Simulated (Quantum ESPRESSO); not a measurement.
# Strain and the band edges of Na3SeI (invented, antiperovskite type)

Aim: how do the band edges of Na3SeI (invented, antiperovskite type) move and split under small strains? The cell was relaxed beforehand at this level; its volume lies 29.7 % under that of the starting entry.

Program: Quantum ESPRESSO 7.5. Level of theory: DFT LDA, scalar-relativistic, plane waves, GBRV ultrasoft pseudopotentials. Results are calculated unless marked as measured.

**1. Set-up**

It takes space group Pm-3m (No. 221, cubic). The conventional cell has a = 5.335 Å, b = 5.335 Å, c = 5.335 Å, α = 90.00°, β = 90.00°, γ = 90.00°. Nearest to I lie 12 Na at 3.77 Å. Nearest to Se lie 6 Na at 2.67 Å. Nearest to Na lie 2 Se at 2.67 Å and 8 Na at 3.77 Å and 4 I at 3.77 Å. Farther neighbours and most contacts between anions are not listed.

Structure file:

```cif
data_structure
_symmetry_space_group_name_H-M 'Pm-3m'
_symmetry_Int_Tables_number 221
_cell_length_a 5.3351
_cell_length_b 5.3351
_cell_length_c 5.3351
_cell_angle_alpha 90.000
_cell_angle_beta 90.000
_cell_angle_gamma 90.000
_cell_volume 151.85
loop_
_atom_site_label
_atom_site_type_symbol
_atom_site_symmetry_multiplicity
_atom_site_Wyckoff_symbol
_atom_site_fract_x
_atom_site_fract_y
_atom_site_fract_z
_atom_site_occupancy
I1 I 1 a 0.00000 0.00000 0.00000 1
Se1 Se 1 b 0.50000 0.50000 0.50000 1
Na1 Na 3 c 0.50000 0.50000 0.00000 1
```

**2. Ground state**

The self-consistent density of the unstrained cell, on which its band runs build.

scf.in reads:

```
&control
   calculation = 'scf'
   prefix = 'x'
   outdir = './tmp'
   pseudo_dir = './pseudo'
   tprnfor = .true.
   tstress = .true.
/
&system
   ibrav = 0
   nat = 5
   ntyp = 3
   ecutwfc = 45.0
   ecutrho = 270.0
   occupations = 'fixed'
   nbnd = 22
/
&electrons
   conv_thr = 1.0d-12
   mixing_beta = 0.7
   electron_maxstep = 100
/
ATOMIC_SPECIES
 I     126.9045  I.upf
 Se     78.9710  Se.upf
 Na     22.9898  Na.upf
CELL_PARAMETERS angstrom
     5.335079231    0.000000000    0.000000000
     0.000000000    5.335079231    0.000000000
     0.000000000    0.000000000    5.335079231
ATOMIC_POSITIONS crystal
 I      0.000000000   0.000000000   0.000000000
 Se     0.500000000   0.500000000   0.500000000
 Na     0.500000000   0.500000000   0.000000000
 Na     0.500000000   0.000000000   0.500000000
 Na     0.000000000   0.500000000   0.500000000
K_POINTS automatic
 4 4 4 0 0 0
```

The run is started by

```sh
$ OMP_NUM_THREADS=1 mpirun -n 4 pw.x -nk 4 -in scf.in > scf.out
```

What it wrote:

```text
Program PWSCF v.7.5

     This program is part of the open-source Quantum ESPRESSO suite
     for quantum simulation of materials; please cite
         "P. Giannozzi et al., J. Phys.:Condens. Matter 21 395502 (2009);
         "P. Giannozzi et al., J. Phys.:Condens. Matter 29 465901 (2017);
         "P. Giannozzi et al., J. Chem. Phys. 152 154105 (2020);
     in publications or presentations arising from this work. More details at

     Message from routine setup:
[...]
Total force =     0.000000     Total SCF correction =     0.000000

     Computing stress (Cartesian axis) and pressure

          total   stress  (Ry/bohr**3)                   (kbar)     P=       -0.23
[...]
0.00000000  -0.00000156   0.00000000            0.00       -0.23        0.00
   0.00000000   0.00000000  -0.00000156            0.00        0.00       -0.23

     Writing all to output data dir ./tmp/x.save/ :
     XML data file, charge density, pseudopotentials, collected wavefunctions

   JOB DONE.
[key lines of the parts left out:]
!    total energy              =    -393.65800627 Ry
convergence has been achieved in  12 iterations
```

It took 12 s on 4 MPI ranks of Arm Neoverse V2, shared host; peak memory 0.18 GiB; 50 s of CPU time.

A gap read on the k-mesh alone can miss the band edges.

This step gave:

```
free energy                  : -5355.9900 eV
energy per atom              : -1071.1980 eV
volume per atom              : 30.37 Å³
pressure                     : -0.02300 GPa
gap on the ground-state mesh : 2.213 eV
```

At this level the gap is 2.21 eV on the k-mesh of the self-consistent run, which can miss the band edges.

**3. Effective masses**

Central differences along 13 directions give the curvature at each extremum. Two step lengths are used, which the caption names.

bands.in reads:

```
&control
  verbosity = 'high'
   calculation = 'bands'
   prefix = 'x'
   outdir = './tmp'
   pseudo_dir = './pseudo'
/
&system
  nbnd = 31
   ibrav = 0
   nat = 5
   ntyp = 3
   ecutwfc = 45.0
   ecutrho = 270.0
   occupations = 'fixed'
/
&electrons
  diago_full_acc = .true.
  diago_thr_init = 1.0d-9
   conv_thr = 1.0d-12
   mixing_beta = 0.7
   electron_maxstep = 100
/
ATOMIC_SPECIES
 I     126.9045  I.upf
 Se     78.9710  Se.upf
 Na     22.9898  Na.upf
CELL_PARAMETERS angstrom
     5.335079231    0.000000000    0.000000000
     0.000000000    5.335079231    0.000000000
     0.000000000    0.000000000    5.335079231
ATOMIC_POSITIONS crystal
 I      0.000000000   0.000000000   0.000000000
 Se     0.500000000   0.500000000   0.500000000
 Na     0.500000000   0.500000000   0.000000000
 Na     0.500000000   0.000000000   0.500000000
 Na     0.000000000   0.500000000   0.500000000
K_POINTS crystal
 159
   0.000000000  0.000000000  0.000000000 1
   0.006792834  0.000000000  0.000000000 1
   0.000000000  0.006792834  0.000000000 1
   0.000000000  0.000000000  0.006792834 1
   0.004803259  0.004803259  0.000000000 1
   0.004803259 -0.004803259  0.000000000 1
   0.004803259  0.000000000  0.004803259 1
   0.004803259  0.000000000 -0.004803259 1
      [... 151 more points cut here ...]
```

The run is started by

```sh
$ OMP_NUM_THREADS=1 mpirun -n 4 pw.x -nk 4 -in bands.in > bands.out
```

What it wrote:

```text
[banner, memory and clock lines left out]
Program PWSCF v.7.5

     Atomic positions and unit cell read from directory:
     ./tmp/x.save/

     Message from routine setup:
     using ibrav=0 with symmetry is DISCOURAGED, use correct ibrav instead

     G-vector sticks info

     bravais-lattice index     =            0
     lattice parameter (alat)  =      10.0818  a.u.
     unit-cell volume          =    1024.7531 (a.u.)^3
     number of atoms/cell      =            5
     number of atomic types    =            3
     number of electrons       =        40.00
[...]
8.6013   8.6020  10.3938  10.3938  10.3940  10.5985  10.6066

          k = 0.0000 0.0000 0.0068 (  5185 PWs)   bands (ev):

[...]
8.6013   8.6020  10.3938  10.3938  10.3940  10.5985  10.6066

     [... levels at further points cut ...]
          k = 0.2339 0.1555-0.5392 (  5218 PWs)   bands (ev):

[...]
-21.0268 -21.0161 -20.9913 -20.9857  -9.6906  -8.9341  -0.4110  -0.2627
     0.2538   0.8916   1.0460   1.2406   5.8462   6.1413   6.9254   7.4023
     7.7113   7.8056   9.2382   9.5915  10.3642  10.9344  11.6038

     XML data file, pseudopotentials, collected wavefunctions
```

It took 99 s on 4 MPI ranks; peak memory 0.12 GiB.

This step gave:

- gap: 2.213 eV
- least direct gap at the extrema: 2.213 eV

Principal masses from central differences at 0.008 and 0.03 1/Å; none where several bands meet, where no mass tensor could be fitted or where the gap at the point is too small for a parabola; 0.04 and 0.08 1/Å away from Γ, extrapolated to zero step, since the plane-wave count jumps with k. Band extrema:

```tsv
band	point	k1	k2	k3	valleys in the zone	degeneracy	E - E_VBM (eV)	direct gap there (eV)	m1 (m_e)	m2 (m_e)	m3 (m_e)	DOS mass of one valley (m_e)	conductivity mass (m_e)	non-parabolicity (1/eV)
conduction	Γ	0	0	0	1	1	2.213	2.213	0.237	0.237	0.237	0.237	0.237	-
valence	Γ	0	0	0	1	3	0	2.213	-	-	-	-	-	-
valence	(0.19,0.19,-0.5)	0.1947	0.1947	0.5	12	1	-0.1925	4.726	0.81	6.95	15.8	4.47	2.08	-
```

The refined gap is 2.213 eV, within a few meV of the value on the ground-state mesh. The valence top is threefold here, which spin–orbit coupling would split.

**4. Ground state of the strained cell: uniform, +1 %**

Uniform scaling of the cell gives the volume potentials and the stiffness against it.

The cell differs from the one that the last finished run ended in (a 5.335 → 5.388 Å, b 5.335 → 5.388 Å, c 5.335 → 5.388 Å).

scf.in, as its differences from that of step 2:

```diff
@@ -18,3 +18,3 @@
 &electrons
-   conv_thr = 1.0d-12
+   conv_thr = 1.0d-10
    mixing_beta = 0.7
@@ -27,5 +27,5 @@
 CELL_PARAMETERS angstrom
-     5.335079231    0.000000000    0.000000000
-     0.000000000    5.335079231    0.000000000
-     0.000000000    0.000000000    5.335079231
+     5.388430023    0.000000000    0.000000000
+     0.000000000    5.388430023    0.000000000
+     0.000000000    0.000000000    5.388430023
 ATOMIC_POSITIONS crystal
```

The run is started by

```sh
$ OMP_NUM_THREADS=1 mpirun -n 4 pw.x -nk 4 -in scf.in > scf.out
```

What it wrote:

```text
[banner, memory and clock lines left out]
Program PWSCF v.7.5

     Message from routine setup:
     using ibrav=0 with symmetry is DISCOURAGED, use correct ibrav instead

     G-vector sticks info

     bravais-lattice index     =            0
     lattice parameter (alat)  =      10.1827  a.u.
     unit-cell volume          =    1055.8041 (a.u.)^3
     number of atoms/cell      =            5
     number of atomic types    =            3
     number of electrons       =        40.00
[...]
atom    5 type  3   force =     0.00000000    0.00000000    0.00000000

     Total force =     0.000000     Total SCF correction =     0.000000

     Computing stress (Cartesian axis) and pressure

          total   stress  (Ry/bohr**3)                   (kbar)     P=       -5.91
[...]
0.00000000  -0.00004020   0.00000000            0.00       -5.91        0.00
   0.00000000   0.00000000  -0.00004020            0.00        0.00       -5.91

     XML data file, charge density, pseudopotentials, collected wavefunctions
[key lines of the parts left out:]
!    total energy              =    -393.65741712 Ry
convergence has been achieved in  10 iterations
```

The job ended after 12 s (4 MPI ranks; peak memory 0.18 GiB; 46 s of CPU time).

The run ends at a pressure of -0.59 GPa.

**5. Strained cell: uniform, +1 %**

The levels at the band extrema in this cell.

bands.in reads:

```
&control
  verbosity = 'high'
   calculation = 'bands'
   prefix = 'x'
   outdir = './tmp'
   pseudo_dir = './pseudo'
/
&system
  nbnd = 29
   ibrav = 0
   nat = 5
   ntyp = 3
   ecutwfc = 45.0
   ecutrho = 270.0
   occupations = 'fixed'
/
&electrons
  diago_full_acc = .true.
  diago_thr_init = 1.0d-9
   conv_thr = 1.0d-10
   mixing_beta = 0.7
   electron_maxstep = 100
/
ATOMIC_SPECIES
 I     126.9045  I.upf
 Se     78.9710  Se.upf
 Na     22.9898  Na.upf
CELL_PARAMETERS angstrom
     5.388430023    0.000000000    0.000000000
     0.000000000    5.388430023    0.000000000
     0.000000000    0.000000000    5.388430023
ATOMIC_POSITIONS crystal
 I      0.000000000   0.000000000   0.000000000
 Se     0.500000000   0.500000000   0.500000000
 Na     0.500000000   0.500000000   0.000000000
 Na     0.500000000   0.000000000   0.500000000
 Na     0.000000000   0.500000000   0.500000000
K_POINTS crystal
 2
   0.000000000  0.000000000  0.000000000 1
   0.000000000  0.000000000  0.000000000 1
```

The run is started by

```sh
$ OMP_NUM_THREADS=1 mpirun -n 4 pw.x -nk 4 -in bands.in > bands.out
```

What it wrote:

```text
[banner, memory and clock lines left out]
Program PWSCF v.7.5

     Atomic positions and unit cell read from directory:
     ./tmp/x.save/

     Message from routine setup:
     using ibrav=0 with symmetry is DISCOURAGED, use correct ibrav instead

     Message from routine divide_et_impera:
     suboptimal parallelization: some nodes have no k-points

     G-vector sticks info

     bravais-lattice index     =            0
     lattice parameter (alat)  =      10.1827  a.u.
     unit-cell volume          =    1055.8041 (a.u.)^3
     number of atoms/cell      =            5
[...]
-48.7510 -48.7492 -48.7492 -21.2782 -21.2782 -21.2782 -21.2718 -21.2718
   -21.2718 -21.2286 -21.2286 -21.2286  -9.9097  -9.1625  -0.0390  -0.0390
    -0.0390   1.2348   1.2348   1.2348   3.4007   5.4410   5.4410   8.3885
     8.3885   8.3885  10.0312  10.0312  10.0312

          k = 0.0000 0.0000 0.0000 (  5449 PWs)   bands (ev):

   -48.7510 -48.7492 -48.7492 -21.2782 -21.2782 -21.2782 -21.2718 -21.2718
   -21.2718 -21.2286 -21.2286 -21.2286  -9.9097  -9.1625  -0.0390  -0.0390
    -0.0390   1.2348   1.2348   1.2348   3.4007   5.4410   5.4410   8.3885
     8.3885   8.3885  10.0312  10.0312  10.0312

     XML data file, pseudopotentials, collected wavefunctions
```

It took 2.9 s on 4 MPI ranks; peak memory 0.16 GiB.

From the highest filled level of the list; bands 1 to 20 are filled. Levels at the listed points:

```tsv
k1	k2	k3	band 18 (eV)	band 19 (eV)	band 20 (eV)	band 21 (eV)	band 22 (eV)	band 23 (eV)
0	0	0	0	0	0	2.166	4.206	4.206
0	0	0	0	0	0	2.166	4.206	4.206
```

**6. Ground state of the strained cell: uniform, -1 %**

The same strain reversed: the difference of the two runs gives the linear term.

The cell differs from the one that the last finished run ended in (a 5.388 → 5.282 Å, b 5.388 → 5.282 Å, c 5.388 → 5.282 Å).

scf.in, as its differences from that of step 4:

```diff
@@ -27,5 +27,5 @@
 CELL_PARAMETERS angstrom
-     5.388430023    0.000000000    0.000000000
-     0.000000000    5.388430023    0.000000000
-     0.000000000    0.000000000    5.388430023
+     5.281728439    0.000000000    0.000000000
+     0.000000000    5.281728439    0.000000000
+     0.000000000    0.000000000    5.281728439
 ATOMIC_POSITIONS crystal
```

The run is started by

```sh
$ OMP_NUM_THREADS=1 mpirun -n 4 pw.x -nk 4 -in scf.in > scf.out
```

What it wrote:

```text
[banner, memory and clock lines left out]
Program PWSCF v.7.5

     Message from routine setup:
     using ibrav=0 with symmetry is DISCOURAGED, use correct ibrav instead

     G-vector sticks info

     bravais-lattice index     =            0
     lattice parameter (alat)  =       9.9810  a.u.
     unit-cell volume          =     994.3169 (a.u.)^3
     number of atoms/cell      =            5
     number of atomic types    =            3
     number of electrons       =        40.00
[...]
atom    5 type  3   force =     0.00000000    0.00000000    0.00000000

     Total force =     0.000000     Total SCF correction =     0.000000

     Computing stress (Cartesian axis) and pressure

          total   stress  (Ry/bohr**3)                   (kbar)     P=        6.32
[...]
0.00000000   0.00004298   0.00000000            0.00        6.32        0.00
   0.00000000   0.00000000   0.00004298            0.00        0.00        6.32

     XML data file, charge density, pseudopotentials, collected wavefunctions
[key lines of the parts left out:]
!    total energy              =    -393.65731877 Ry
convergence has been achieved in  10 iterations
```

Wall time 11 s (4 MPI ranks); peak memory 0.18 GiB; 43 s of CPU time.

The run ends at a pressure of 0.63 GPa.

**7. Strained cell: uniform, -1 %**

bands.in, as its differences from that of step 5:

```diff
@@ -28,5 +28,5 @@
 CELL_PARAMETERS angstrom
-     5.388430023    0.000000000    0.000000000
-     0.000000000    5.388430023    0.000000000
-     0.000000000    0.000000000    5.388430023
+     5.281728439    0.000000000    0.000000000
+     0.000000000    5.281728439    0.000000000
+     0.000000000    0.000000000    5.281728439
 ATOMIC_POSITIONS crystal
```

The run is started by

```sh
$ OMP_NUM_THREADS=1 mpirun -n 4 pw.x -nk 4 -in bands.in > bands.out
```

What it wrote:

```text
[banner, memory and clock lines left out]
Program PWSCF v.7.5

     Atomic positions and unit cell read from directory:
     ./tmp/x.save/

     Message from routine setup:
     using ibrav=0 with symmetry is DISCOURAGED, use correct ibrav instead

     Message from routine divide_et_impera:
     suboptimal parallelization: some nodes have no k-points

     G-vector sticks info

     bravais-lattice index     =            0
     lattice parameter (alat)  =       9.9810  a.u.
     unit-cell volume          =     994.3169 (a.u.)^3
     number of atoms/cell      =            5
[...]
-48.2629 -48.2605 -48.2605 -20.7947 -20.7947 -20.7947 -20.7845 -20.7845
   -20.7845 -20.7500 -20.7500 -20.7500  -9.6195  -8.8260   0.2578   0.2578
     0.2578   1.6470   1.6470   1.6470   3.9089   5.8422   5.8422   8.8229
     8.8229   8.8229  10.7738  10.7738  10.7738

          k = 0.0000 0.0000 0.0000 (  5041 PWs)   bands (ev):

   -48.2629 -48.2605 -48.2605 -20.7947 -20.7947 -20.7947 -20.7845 -20.7845
   -20.7845 -20.7500 -20.7500 -20.7500  -9.6195  -8.8260   0.2578   0.2578
     0.2578   1.6470   1.6470   1.6470   3.9089   5.8422   5.8422   8.8229
     8.8229   8.8229  10.7738  10.7738  10.7738

     XML data file, pseudopotentials, collected wavefunctions
```

It took 2.9 s on 4 MPI ranks; peak memory 0.16 GiB; 11 s of CPU time.

From the highest filled level of the list; bands 1 to 20 are filled. Levels at the listed points:

```tsv
k1	k2	k3	band 18 (eV)	band 19 (eV)	band 20 (eV)	band 21 (eV)	band 22 (eV)	band 23 (eV)
0	0	0	0	0	0	2.262	4.195	4.195
0	0	0	0	0	0	2.262	4.195	4.195
```

**8. Ground state of the strained cell: along z, +1 %**

A stretch along z lowers the symmetry: it can split degenerate edges and shift valleys on the z axis against those on x and y.

The cell differs from the one that the last finished run ended in (a 5.282 → 5.335 Å, b 5.282 → 5.335 Å, c 5.282 → 5.388 Å).

scf.in, as its differences from that of step 6:

```diff
@@ -27,5 +27,5 @@
 CELL_PARAMETERS angstrom
-     5.281728439    0.000000000    0.000000000
-     0.000000000    5.281728439    0.000000000
-     0.000000000    0.000000000    5.281728439
+     5.335079231    0.000000000    0.000000000
+     0.000000000    5.335079231    0.000000000
+     0.000000000    0.000000000    5.388430023
 ATOMIC_POSITIONS crystal
```

The run is started by

```sh
$ OMP_NUM_THREADS=1 mpirun -n 4 pw.x -nk 4 -in scf.in > scf.out
```

What it wrote:

```text
[banner, memory and clock lines left out]
Program PWSCF v.7.5

     Message from routine setup:
     using ibrav=0 with symmetry is DISCOURAGED, use correct ibrav instead

     G-vector sticks info

     bravais-lattice index     =            0
     lattice parameter (alat)  =      10.0818  a.u.
     unit-cell volume          =    1035.0006 (a.u.)^3
     number of atoms/cell      =            5
     number of atomic types    =            3
     number of electrons       =        40.00
[...]
atom    5 type  3   force =     0.00000000    0.00000000    0.00000000

     Total force =     0.000000     Total SCF correction =     0.000000

     Computing stress (Cartesian axis) and pressure

          total   stress  (Ry/bohr**3)                   (kbar)     P=       -2.17
[...]
0.00000000  -0.00000527   0.00000000            0.00       -0.78        0.00
   0.00000000   0.00000000  -0.00003377            0.00        0.00       -4.97

     XML data file, charge density, pseudopotentials, collected wavefunctions
[key lines of the parts left out:]
!    total energy              =    -393.65784760 Ry
convergence has been achieved in  10 iterations
```

It took 15 s on 4 MPI ranks; peak memory 0.18 GiB.

The run ends at a pressure of -0.22 GPa.

**9. Strained cell: along z, +1 %**

bands.in, as its differences from that of step 7:

```diff
@@ -28,5 +28,5 @@
 CELL_PARAMETERS angstrom
-     5.281728439    0.000000000    0.000000000
-     0.000000000    5.281728439    0.000000000
-     0.000000000    0.000000000    5.281728439
+     5.335079231    0.000000000    0.000000000
+     0.000000000    5.335079231    0.000000000
+     0.000000000    0.000000000    5.388430023
 ATOMIC_POSITIONS crystal
```

The run is started by

```sh
$ OMP_NUM_THREADS=1 mpirun -n 4 pw.x -nk 4 -in bands.in > bands.out
```

What it wrote:

```text
[banner, memory and clock lines left out]
Program PWSCF v.7.5

     Atomic positions and unit cell read from directory:
     ./tmp/x.save/

     Message from routine setup:
     using ibrav=0 with symmetry is DISCOURAGED, use correct ibrav instead

     Message from routine divide_et_impera:
     suboptimal parallelization: some nodes have no k-points

     G-vector sticks info

     bravais-lattice index     =            0
     lattice parameter (alat)  =      10.0818  a.u.
     unit-cell volume          =    1035.0006 (a.u.)^3
     number of atoms/cell      =            5
[...]
-48.6116 -48.5794 -48.5781 -21.1366 -21.1366 -21.1133 -21.1056 -21.1056
   -21.1008 -21.0861 -21.0629 -21.0629  -9.8155  -9.0538   0.0368   0.0670
     0.0670   1.3677   1.3679   1.3679   3.5645   5.5417   5.6029   8.5099
     8.5099   8.5718  10.2493  10.2845  10.2845

          k = 0.0000 0.0000 0.0000 (  5289 PWs)   bands (ev):

   -48.6116 -48.5794 -48.5781 -21.1366 -21.1366 -21.1133 -21.1056 -21.1056
   -21.1008 -21.0861 -21.0629 -21.0629  -9.8155  -9.0538   0.0368   0.0670
     0.0670   1.3677   1.3679   1.3679   3.5645   5.5417   5.6029   8.5099
     8.5099   8.5718  10.2493  10.2845  10.2845

     XML data file, pseudopotentials, collected wavefunctions
```

Run time: 2.9 s. Hardware: 4 MPI ranks; peak memory 0.16 GiB; 11 s of CPU time.

From the highest filled level of the list; bands 1 to 20 are filled. Levels at the listed points:

```tsv
k1	k2	k3	band 18 (eV)	band 19 (eV)	band 20 (eV)	band 21 (eV)	band 22 (eV)	band 23 (eV)
0	0	0	-3.00e-4	0	0	2.197	4.174	4.235
0	0	0	-3.00e-4	0	0	2.197	4.174	4.235
```

[end of part 1 of 2]

[Launcher and loader lines and one remark on files are left out of these logs.]

[Logs are printed without paths, hosts, clocks, repeated set-up lines and the standing remarks that a program may print on its own settings, such as how far it seeks lower states.]

[Hosts, paths, dates, database ids (printed as entryN), source tags and the programs' standing remarks are cut or masked in the printed files.]
